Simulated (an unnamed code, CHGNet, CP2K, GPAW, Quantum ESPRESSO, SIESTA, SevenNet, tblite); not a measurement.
# From one method to another: forces in random cubic perovskite-type alloy of BaTiO3 and PbTiO3 (40 atoms)

Cubic perovskite-type BaTiO3, 2 x 2 x 2 conventional cells, 4 of 8 Ba sites given to Pb at random (x = 0.500), lattice by Vegard's rule (cell 3.985, 3.985, 3.985, 90, 90, 90); not relaxed, displaced by a Gaussian of 0.02 Å. Then every atom was moved at random, 0.03 Å r.m.s. a Cartesian component.

Two calculations on one geometry. First: Kohn-Sham DFT, PBE, PseudoDojo 0.4.1 norm-conserving pseudopotentials (converted to PSML), numerical atomic orbitals (TZP), diagonalisation; shift 0.01 Ry; mesh 500 Ry; levels smeared at 580 K (SIESTA 5.4.2; Γ point). Second: Kohn-Sham DFT, PBE, SSSP efficiency 1.3.0 pseudopotentials, plane waves; sssp-1.3.0-efficiency; 60/480 Ry; levels smeared at 580 K (Quantum ESPRESSO 7.5; sssp-pbe-1.3.0-efficiency, cutoffs 60/480 Ry, Γ point).

Cell vectors (Å):

```
7.970 0.000 0.000
0.000 7.970 0.000
0.000 0.000 7.970
```

Atom, position (Å) and force of the first calculation (eV/Å):

```
1 Pb 7.925 7.953 0.044 0.065 -0.231 -0.068
2 Ti 2.097 1.992 1.998 -0.210 -2.100 -0.032
3 O 2.041 2.022 7.907 -0.609 -0.207 0.609
4 O 0.017 1.936 2.038 -1.334 0.528 -0.008
5 O 2.028 0.043 2.047 -0.338 -0.064 -0.319
6 Pb 7.914 7.904 4.056 0.441 0.586 -0.192
7 Ti 1.958 1.984 5.974 0.843 -0.329 0.020
8 O 2.018 1.925 4.009 -0.467 0.529 -0.600
9 O 7.941 1.950 5.931 -0.383 -0.113 -0.010
10 O 2.013 7.884 5.978 -0.496 -0.291 -0.002
11 Ba 0.004 4.003 7.967 -0.141 -0.285 -0.007
12 Ti 1.965 5.934 1.967 -0.675 0.462 -0.124
13 O 2.007 5.991 7.937 0.416 -0.173 1.200
14 O 7.940 5.974 1.973 0.665 0.215 0.190
15 O 2.022 4.010 1.999 -0.530 0.223 0.077
16 Pb 7.938 4.001 3.978 0.290 -0.561 0.055
17 Ti 1.896 5.945 5.941 -0.429 1.536 -0.504
18 O 2.062 5.910 3.975 -0.248 0.176 -0.333
19 O 7.931 5.960 5.993 0.825 -0.207 -0.217
20 O 1.912 3.947 5.942 0.083 0.137 0.015
21 Pb 3.995 7.936 0.013 -0.239 -0.318 -0.475
22 Ti 6.058 1.928 1.928 2.385 -1.462 -0.343
23 O 6.052 2.018 0.009 -0.616 0.035 0.761
24 O 3.948 1.975 1.949 0.032 0.274 0.230
25 O 6.013 7.957 1.982 -0.493 0.920 -0.023
26 Ba 4.004 0.006 3.984 -0.337 -0.217 0.231
27 Ti 6.021 1.969 5.966 0.539 -0.625 -1.354
28 O 5.976 1.975 4.038 -0.231 0.425 -0.067
29 O 3.918 1.938 5.922 0.419 -0.093 0.385
30 O 6.060 7.933 6.051 -0.337 0.617 0.233
31 Ba 3.952 3.970 7.944 0.414 0.220 -0.339
32 Ti 5.972 5.903 2.043 -0.259 -0.799 -1.333
33 O 6.013 5.966 7.941 0.126 0.590 0.775
34 O 3.995 5.947 2.017 0.490 0.494 -0.252
35 O 5.955 3.962 1.939 -0.101 0.709 0.623
36 Ba 3.953 3.977 3.954 0.230 -0.312 0.575
37 Ti 5.968 5.945 5.930 -1.435 -0.129 0.928
38 O 6.039 6.024 4.000 0.207 0.059 -0.519
39 O 3.962 5.967 5.951 1.102 -0.094 0.216
40 O 5.931 3.976 6.026 0.272 -0.086 -0.044
```

Q: Give the forces of the second method.

Atom and force (eV/Å):

```
1 0.073 -0.202 -0.106
2 -0.192 -1.765 -0.034
3 -0.565 -0.134 0.666
4 -1.178 0.530 -0.067
5 -0.256 -0.177 -0.246
6 0.448 0.569 -0.239
7 0.893 -0.230 0.003
8 -0.323 0.486 -0.601
9 -0.312 -0.068 0.037
10 -0.455 -0.176 -0.075
11 -0.129 -0.220 -0.024
12 -0.395 0.355 -0.098
13 0.339 -0.238 1.101
14 0.650 0.130 0.120
15 -0.480 0.204 0.080
16 0.264 -0.554 0.043
17 -0.065 1.247 -0.362
18 -0.222 0.172 -0.324
19 0.768 -0.245 -0.168
20 0.065 0.122 0.035
21 -0.230 -0.312 -0.439
22 1.928 -1.124 -0.184
23 -0.530 0.060 0.679
24 0.113 0.249 0.214
25 -0.486 0.772 0.003
26 -0.390 -0.129 0.261
27 0.272 -0.443 -1.178
28 -0.256 0.348 -0.152
29 0.479 -0.073 0.309
30 -0.370 0.578 0.152
31 0.356 0.228 -0.336
32 -0.370 -0.756 -1.278
33 0.130 0.419 0.743
34 0.420 0.407 -0.216
35 -0.093 0.626 0.545
36 0.165 -0.272 0.558
37 -1.428 -0.190 0.931
38 0.156 0.035 -0.489
39 0.964 -0.128 0.136
40 0.240 -0.101 -0.004
```

The two sets differ by 105 meV/Å r.m.s., 20 % of the r.m.s. force of the Quantum ESPRESSO run. The electronic-structure runs sample only Γ, in a cell whose shortest periodic width is 8 Å.

Measured cost of the runs behind these results (PBE, BaTi2PbO6, 40 atoms, k-mesh 1×1×1), all on 2 MPI ranks of Arm Neoverse V2, shared host:

| program | run | basis | wall time |
| --- | --- | --- | --- |
| Quantum ESPRESSO's pw.x | SCF | – | 2.6 min |

[Logs are printed without paths, hosts, clocks, repeated set-up lines and the standing remarks that a program may print on its own settings, such as how far it seeks lower states.]

[Hosts, paths, dates, database ids (printed as entryN), source tags and the programs' standing remarks are cut or masked in the printed files.]
